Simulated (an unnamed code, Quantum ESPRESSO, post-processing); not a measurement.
# Screening and band shifts of 1T-SnI2, 1 layer, part 5 of 5

How does 1T-SnI2, 1 layer respond to a gate-like field without added charge?

Quantum ESPRESSO 7.5; plane-wave DFT, LDA, GBRV ultrasoft pseudopotentials; geometry and cross-check by the unnamed code with PAW datasets.

So far. Step 13 (Bands along a path: field 0.4 V/Å): Upper empty bands that drop with the field can be states of the vacuum, held by the sawtooth; they depend on the cell's width. Step 13 (Bands along a path: field 0.4 V/Å): Along this path the valence top lies between K and Γ and the conduction bottom at Γ.

## Step 14: Valence density

plot_num = 0 writes the valence density.

f0.rho.in reads:

```
&inputpp
  prefix = 'f0'
  outdir = './out'
  filplot = 'f0.rho.dat'
  plot_num = 0
/
```

On the command line:

```
$ OMP_NUM_THREADS=1 mpirun -n 4 pp.x -in f0.rho.in > f0.rho.out
```

Numbers of over 12 decimals in the logs are rounded to 6 here.

Log:

```text
[banner, memory and clock lines left out]
Program POST-PROC v.7.5 starts

          URL

     ./out/f0.save/

     IMPORTANT: XC functional enforced from input :
     Exchange-correlation= PZ
                           (   1   1   0   0   0   0   0)
     Any further DFT definition will be discarded
     Please, verify this is what you really want

     Check: negative core charge=   -0.000002

     negative rho (up, down):  8.596E-05 0.000E+00

     Adding external electric field

     Computed dipole along edir(3) :
        Dipole                0.0000 Ry au,          0.0000 Debye
        Dipole field          0.0000 Ry au,

        Potential amp.       -0.0000 Ry
        Total length         34.0856 bohr

     Calling punch_plot, plot_num =   0
     Writing data to file  f0.rho.dat
     Message from routine chdens:
     namelist plot not found or invalid, exiting
```

Read from the output:

| Property | Result |
| --- | --- |
| electrons by integration | 28.00 e |

Mean over planes. The valence density, planar mean by z:

| z (Å) | valence density, planar mean (e/Å³) |
| --- | --- |
| 4.0 | 5.4e-5 |
| 4.5 | 2.5e-4 |
| 5.0 | 0.00112 |
| 5.5 | 0.00503 |
| 6.0 | 0.0218 |
| 6.5 | 0.0826 |
| 7.0 | 0.166 |
| 7.5 | 0.209 |
| 8.0 | 0.197 |
| 8.5 | 0.199 |
| 9.0 | 0.457 |
| 9.5 | 0.678 |
| 10.0 | 0.273 |
| 10.5 | 0.202 |
| 11.0 | 0.200 |
| 11.5 | 0.182 |
| 12.0 | 0.141 |
| 12.5 | 0.0489 |
| 13.0 | 0.0119 |
| 13.5 | 0.00265 |
| 14.0 | 5.9e-4 |
| 14.5 | 1.3e-4 |
| 15.0 | 2.9e-5 |

Valence density in the ca plane at fractional y = 0.333, with atoms of I within 0.2 Å of it. It is the smooth field of the valence electrons, not physical close to the nuclei.

Ten steps, logarithmic in the rise over the least value, from '0' (0.0 e/Å³) to '9' (1.0 e/Å³), each cell a mean:
```
00000000000001356777544444443210000000000000
00000000000012478888753222221100000000000000
00000000000013588998853211111000000000000000
00000000000013688998853211111000000000000000
00000000000012578888753222221100000000000000
00000000000001357887644334433110000000000000
00000000000001234555555555554210000000000000
00000000000000112334455666665310000000000000
00000000000000012334456666665320000000000000
00000000000000134555555556654310000000000000
```
Columns run along c (18.8 Å), rows up along a (4.6 Å). Atoms in or near the plane, at fractional coordinates: I at (0.40, 0.67).

The density integrates to 28.000 electrons, as the 28 of the input ask.

## Step 15: Density by pp.x

f2.rho.in reads:

```
&inputpp
  prefix = 'f2'
  outdir = './out'
  filplot = 'f2.rho.dat'
  plot_num = 0
/
```

On the command line:

```
$ OMP_NUM_THREADS=1 mpirun -n 4 pp.x -in f2.rho.in > f2.rho.out
```

## Step 16: Charge moved by a field of 0.2 V/Å

Read from the output:

```
largest charge moved across a plane : 0.001053 e/Å²
dipole step                         : -1.127 eV
```

Table of planar mean by z:

| z (Å) | planar mean (e/Å³) |
| --- | --- |
| 1.5 | 3.0e-8 |
| 2.0 | 9.5e-8 |
| 2.5 | 3.1e-7 |
| 3.0 | 9.9e-7 |
| 3.5 | 3.2e-6 |
| 4.0 | 1.0e-5 |
| 4.5 | 3.2e-5 |
| 5.0 | 9.1e-5 |
| 5.5 | 2.3e-4 |
| 6.0 | 4.8e-4 |
| 6.5 | 6.3e-4 |
| 7.0 | 3.5e-4 |
| 7.5 | 1.9e-4 |
| 8.0 | 8.1e-5 |
| 8.5 | -2.7e-5 |
| 9.0 | -8.2e-5 |
| 9.5 | 2.1e-5 |
| 10.0 | 8.5e-5 |
| 10.5 | -4.0e-5 |
| 11.0 | -9.5e-5 |
| 11.5 | -2.7e-4 |
| 12.0 | -5.1e-4 |
| 12.5 | -6.1e-4 |
| 13.0 | -3.6e-4 |
| 13.5 | -1.5e-4 |
| 14.0 | -5.3e-5 |
| 14.5 | -1.7e-5 |
| 15.0 | -5.0e-6 |
| 15.5 | -1.4e-6 |
| 16.0 | -4.2e-7 |
| 16.5 | -1.2e-7 |
| 17.0 | -3.4e-8 |

Running integral, electrons below z against z:

| z (Å) | running integral, electrons below z (e/Å²) |
| --- | --- |
| 2.0 | 4.6e-8 |
| 2.5 | 1.5e-7 |
| 3.0 | 4.8e-7 |
| 3.5 | 1.5e-6 |
| 4.0 | 5.0e-6 |
| 4.5 | 1.6e-5 |
| 5.0 | 4.8e-5 |
| 5.5 | 1.3e-4 |
| 6.0 | 3.2e-4 |
| 6.5 | 6.2e-4 |
| 7.0 | 8.6e-4 |
| 7.5 | 9.8e-4 |
| 8.0 | 0.00104 |
| 8.5 | 0.00105 |
| 9.0 | 0.00101 |
| 9.5 | 0.00100 |
| 10.0 | 0.00104 |
| 10.5 | 0.00105 |
| 11.0 | 0.00101 |
| 11.5 | 9.0e-4 |
| 12.0 | 7.1e-4 |
| 12.5 | 4.0e-4 |
| 13.0 | 1.7e-4 |
| 13.5 | 6.1e-5 |
| 14.0 | 2.0e-5 |
| 14.5 | 6.0e-6 |
| 15.0 | 1.7e-6 |
| 15.5 | 4.9e-7 |
| 16.0 | 1.4e-7 |
| 16.5 | 4.0e-8 |

## Step 17: Polarisability from the dipole between 0 and 0.1 V/A

Numbers from this step:

* change of slope in the vacuum: 0.09999 eV/Å
* polarisability a cell: 8.146 Å³
* sheet polarisability 4πα/A: 5.632 Å

Change of the potential energy, second field less first against z:

| z (Å) | change of the potential energy, second field less first (eV) |
| --- | --- |
| 0.0 | -0.328 |
| 0.5 | -0.607 |
| 1.0 | -0.557 |
| 1.5 | -0.507 |
| 2.0 | -0.457 |
| 2.5 | -0.407 |
| 3.0 | -0.357 |
| 3.5 | -0.307 |
| 4.0 | -0.257 |
| 4.5 | -0.208 |
| 5.0 | -0.159 |
| 5.5 | -0.112 |
| 6.0 | -0.0707 |
| 6.5 | -0.0401 |
| 7.0 | -0.0228 |
| 7.5 | -0.0140 |
| 8.0 | -0.00951 |
| 8.5 | -0.00680 |
| 9.0 | -0.00362 |
| 9.5 | 0.00102 |
| 10.0 | 0.00518 |
| 10.5 | 0.00784 |
| 11.0 | 0.0111 |
| 11.5 | 0.0170 |
| 12.0 | 0.0289 |
| 12.5 | 0.0520 |
| 13.0 | 0.0881 |
| 13.5 | 0.132 |
| 14.0 | 0.181 |
| 14.5 | 0.230 |
| 15.0 | 0.280 |
| 15.5 | 0.330 |
| 16.0 | 0.380 |
| 16.5 | 0.430 |
| 17.0 | 0.480 |
| 17.5 | 0.530 |
| 18.0 | 0.580 |
| 18.5 | 0.149 |

## Step 18: Dipole against field

The dipole along the normal, dipole moment by applied field:

| applied field (V/Å) | dipole along the normal, dipole moment (e·Å) |
| --- | --- |
| 0.000 | 0 |
| 0.100 | 0.0566 |
| 0.200 | 0.113 |
| 0.400 | 0.227 |

## Step 19: The same in the unnamed code: field 0.1 V/Å

As a check, the same structure is run in the unnamed code.

Level of this step: plane-wave DFT, PBE, unnamed-code PAW (unnamed code).

input.yaml reads:

```yaml
crystal:
  lattice:
    - [4.5811350295, 0.0, 0.0]
    - [-2.2905675147, 3.9673793137, 0.0]
    - [0.0, 0.0, 18.788854382]
  atoms:
    - { symbol: I, position: [0.6666666667, 0.3333333333, 0.4019241352] }
    - { symbol: Sn, position: [0.0, 0.0, 0.5000000368] }
    - { symbol: I, position: [0.3333333333, 0.6666666667, 0.598075828] }
kpoints:
  mp_grid: { grid: [6, 6, 1] }
hamiltonian:
  xc: pbe
scf:
  occupations: { method: fermi_dirac, width: 0.054 }
  convergence: { dr2_threshold: 1.0e-09 }
efield:
  axis: 3
  dipole_correction: true
  ramp_position: 0.97
  ramp_width: 0.04
  amplitude: 0.1
output:
  write_potential: true
  write_density: true
  volumetric_format: npy
```

On the command line:

```
$ dft run input.yaml --threads 4 --pin off --max-ram 8192MiB --backend cpu --events-out ev --progress --plain --runs-dir out
```

Log:

```text
[...]
Crystal: 3 atoms, lattice volume = 341.489 Å³
Basis set: ecut = 420 eV, 6705 PW (Γ)
Bands: 29, of which v1, the nominal top of the filled ones, is band 24 counted from 1 (23 counted from 0)
Symmetry: 6 space group operations
k-points: 7 of 36 (time reversal used)
[...]
SCF iter  10: F=-21051.622971 eV  HF=-21051.622971 eV  |F-HF|=5.09e-10  |Δ(HF+E_count)|=   1.27e-8  Δρ=3.35e-7  dr2=5.85e-10  ethr=2.08e-12  p=0.057 e·Å  D=3.00e-2 V/Å  ΔV_dip=-0.56 eV  dr2_dipole=2.23e-11  V_vac-E_F(+/−)=5.48/4.30 eV  ⟨swp⟩=8.1  Hψ=869  notcnv=0
SCF 1 converged in 10 iterations: F = -21051.622971 eV  dr2 = 5.85e-10
[...]
SCF converged after 10 iterations
Free energy (F): -21051.622971 eV
[...]
Internal energy: -21051.622971 eV  (E = F + TS)
E sigma→0 (E₀):  -21051.622971 eV
Fermi energy:    -0.937059 eV
Dipole field:    D = 0.030006 V/Å  (p = 0.056628 e·Å, saw-weighted, corrected)
Work function:   not extracted (applied field tilts the vacuum); planar V_es + V_field profile in the machine report
[...]
--- Band table (eV; the first three rows and the last of 7) ---
  k-point 0: bands = [... 20 lower, -3.1646, -2.9862, -2.9862, -2.4060, 0.0298, 0.9004, 0.9004, 3.2297, ... 1 higher]
  k-point 1: bands = [... 20 lower, -3.4919, -3.2896, -2.9348, -2.0454, 0.5144, 1.0825, 1.1443, 3.5058, ... 1 higher]
  k-point 2: bands = [... 20 lower, -3.8925, -3.2230, -3.0215, -2.3403, 0.7701, 1.4862, 1.7510, 3.4802, ... 1 higher]
  k-point 6: bands = [... 20 lower, -4.5285, -3.2880, -3.2730, -2.1178, 1.5200, 1.5201, 1.9974, 4.7655, ... 1 higher]
```

Wall time 2.7 s (4 threads); peak memory 0.57 GiB.

Numbers from this step:

* free energy: -21051.6230 eV
* Fermi energy: -0.9371 eV
* gap by band count: 2.069 eV
* dipole along the normal: 0.05663 e·Å

At 0.1 V/Å the unnamed code's dipole is 0.0566 e Å against 0.0566 from pw.x, under another functional.

## Step 20: The same in the unnamed code: field -0.1 V/Å

input.yaml, as its differences from the input of step 19:

```diff
@@ -21,3 +21,3 @@
   ramp_width: 0.04
-  amplitude: 0.1
+  amplitude: -0.1
 output:
```

Log:

```text
[...]
Crystal: 3 atoms, lattice volume = 341.489 Å³
Basis set: ecut = 420 eV, 6705 PW (Γ)
Bands: 29, of which v1, the nominal top of the filled ones, is band 24 counted from 1 (23 counted from 0)
Symmetry: 6 space group operations
k-points: 7 of 36 (time reversal used)
[...]
k-point 0: bands = [... 20 lower, -3.1909, -3.0125, -3.0125, -2.4323, 0.0035, 0.8741, 0.8741, 3.2128, ... 1 higher]
  k-point 1: bands = [... 20 lower, -3.5182, -3.3159, -2.9611, -2.0717, 0.4881, 1.0562, 1.1180, 3.4871, ... 1 higher]
  k-point 2: bands = [... 20 lower, -3.9189, -3.2493, -3.0478, -2.3666, 0.7438, 1.4599, 1.7247, 3.4539, ... 1 higher]
  k-point 6: bands = [... 20 lower, -4.5548, -3.3143, -3.2993, -2.1441, 1.4936, 1.4938, 1.9711, 4.7393, ... 1 higher]
[key lines of the parts left out:]
SCF converged after 10 iterations
Free energy (F): -21051.622969 eV
Fermi energy:    -0.963365 eV
Dipole field:    D = -0.029991 V/Å  (p = -0.056598 e·Å, saw-weighted, corrected)
```

It took 2.7 s on 4 threads; peak memory 0.57 GiB.

This step gave:

* Fermi energy: -0.9634 eV
* dipole along the normal: -0.05660 e·Å

## Step 21: Dipole against field, the unnamed code

The dipole along the normal, dipole moment by applied field:

| applied field (V/Å) | dipole along the normal, dipole moment (e·Å) |
| --- | --- |
| -0.1000 | -0.0566 |
| 0.0000 | -3.5e-5 |
| 0.1000 | 0.0566 |

## Step 22: Self-consistent run

Level of this step: plane-wave DFT, LDA, GBRV ultrasoft pseudopotentials (Quantum ESPRESSO 7.5).

f1.w0.in reads:

```
&control
  prefix = 'f1.w0'
  outdir = './out'
  pseudo_dir = './pseudo'
  calculation = 'scf'
  tprnfor = .true.
  tefield = .true.
  dipfield = .true.
/
&system
  ibrav = 0
  nat = 3
  ntyp = 2
  ecutwfc = 40
  ecutrho = 200
  occupations = 'smearing'
  smearing = 'fd'
  degauss = 0.004
  edir = 3
  emaxpos = 0.97
  eopreg = 0.04
  eamp = 0.00194469
/
&electrons
  conv_thr = 1e-09
  mixing_beta = 0.4
  electron_maxstep = 120
  mixing_mode = 'plain'
  diagonalization = 'ppcg'
/
ATOMIC_SPECIES
  I   126.9045  i_lda_v1.uspp.F.UPF
  Sn  118.7100  sn_lda_v1.4.uspp.F.UPF
CELL_PARAMETERS angstrom
  4.58113502946374 -0.00000000000000 0.00000000000000
  -2.29056751473187 3.96737931368238 -0.00000000000000
  0.00000000000000 0.00000000000000 18.78885438200000
ATOMIC_POSITIONS crystal
  I   0.666666666667 0.333333333333 0.401924135219
  Sn  0.000000000000 -0.000000000000 0.500000036772
  I   0.333333333333 0.666666666667 0.598075828009
K_POINTS automatic
  6 6 1 0 0 0
```

On the command line:

```
$ OMP_NUM_THREADS=1 mpirun -n 4 pw.x -nk 2 -in f1.w0.in > f1.w0.out
```

Log:

```text
[banner, memory and clock lines left out]
Program PWSCF v.7.5 starts

          URL

     Presently no symmetry can be used with electric field

 %%%%%%%%%%%%%%%%%%%%%%%%%%%%%%%%%%%%%%%%%%%%%%%%%%%%%%%%%%%%%%%%%%%%%%%%%%%%%%
     Error in routine iosys (1):
     PPCG diagonalization not supported anymore (Dec. 2024)
 %%%%%%%%%%%%%%%%%%%%%%%%%%%%%%%%%%%%%%%%%%%%%%%%%%%%%%%%%%%%%%%%%%%%%%%%%%%%%%

     stopping ...
[the rest left out]
```

The program refused the input before any cycle.

The fault put into the input: an eigensolver that this release has dropped (electrons.diagonalization = "ppcg").

The message: “iosys (1): PPCG diagonalization not supported anymore (Dec. 2024)”. This release no longer has that solver; david, paro or rmm-davidson serve.

## Step 23: A check by hand

α = Δp/E = (0.05657 − (0.00000)) e Å / 0.1 V/Å = 0.5657 e Å²/V; times e/(4πε₀) = 14.40 V Å this is 8.145 Å³. With A = 18.175 Å², 4πα/A = 5.632 Å.

## Step 24: Results

| Item | Value |
| --- | --- |
| polarisability along the normal, a cell | 8.15 Å³ |
| sheet polarisability 4πα/A | 5.63 Å |
| dipole without a field | 0 e·Å |
| Kohn-Sham ionisation potential, upper face | 6.27 eV |
| gap along the path at 0 V/Å | 1.91 eV |
| gap along the path at 0.2 V/Å | 1.91 eV |
| gap along the path at 0.4 V/Å | 1.91 eV |

In words: The sheet answers a field with a polarisability of 8.15 Å³ a cell, or 4πα/A = 5.63 Å (LDA, GBRV ultrasoft). In pw.x the dipole follows the field linearly over the range tried. A perfect conductor 5.63 Å thick would screen alike; the outer atoms lie 3.69 Å apart. At 0.1 V/Å the sheet takes 0.563 eV off the potential drop. At 0.2 V/Å the gap along the path is unchanged within 0.01 eV. Quantum ESPRESSO and the unnamed code give 8.146 and 8.152 Å³ for the polarisability (pw.x from 0 and 0.1 V/Å, the unnamed code from ±0.1 V/Å, under PBE), which agree. The ions stay at their zero-field places, so this is the electrons' response alone. Semilocal gaps are too small, and in strong fields empty levels can belong to the vacuum. Spin-orbit coupling is left out; depending on the atoms that carry the levels of interest, it can split and shift them by tens to hundreds of meV.

[Logs are printed without paths, hosts, clocks, repeated set-up lines and the standing remarks that a program may print on its own settings, such as how far it seeks lower states.]

[Hosts, paths, dates, database ids (printed as entryN), source tags and the programs' standing remarks are cut or masked in the printed files.]

[Maps of the electrostatic potential energy from the unnamed code leave out the sawtooth potential of an applied field or a dipole correction, so their vacuum need not be flat; planar profiles and work functions include it.]
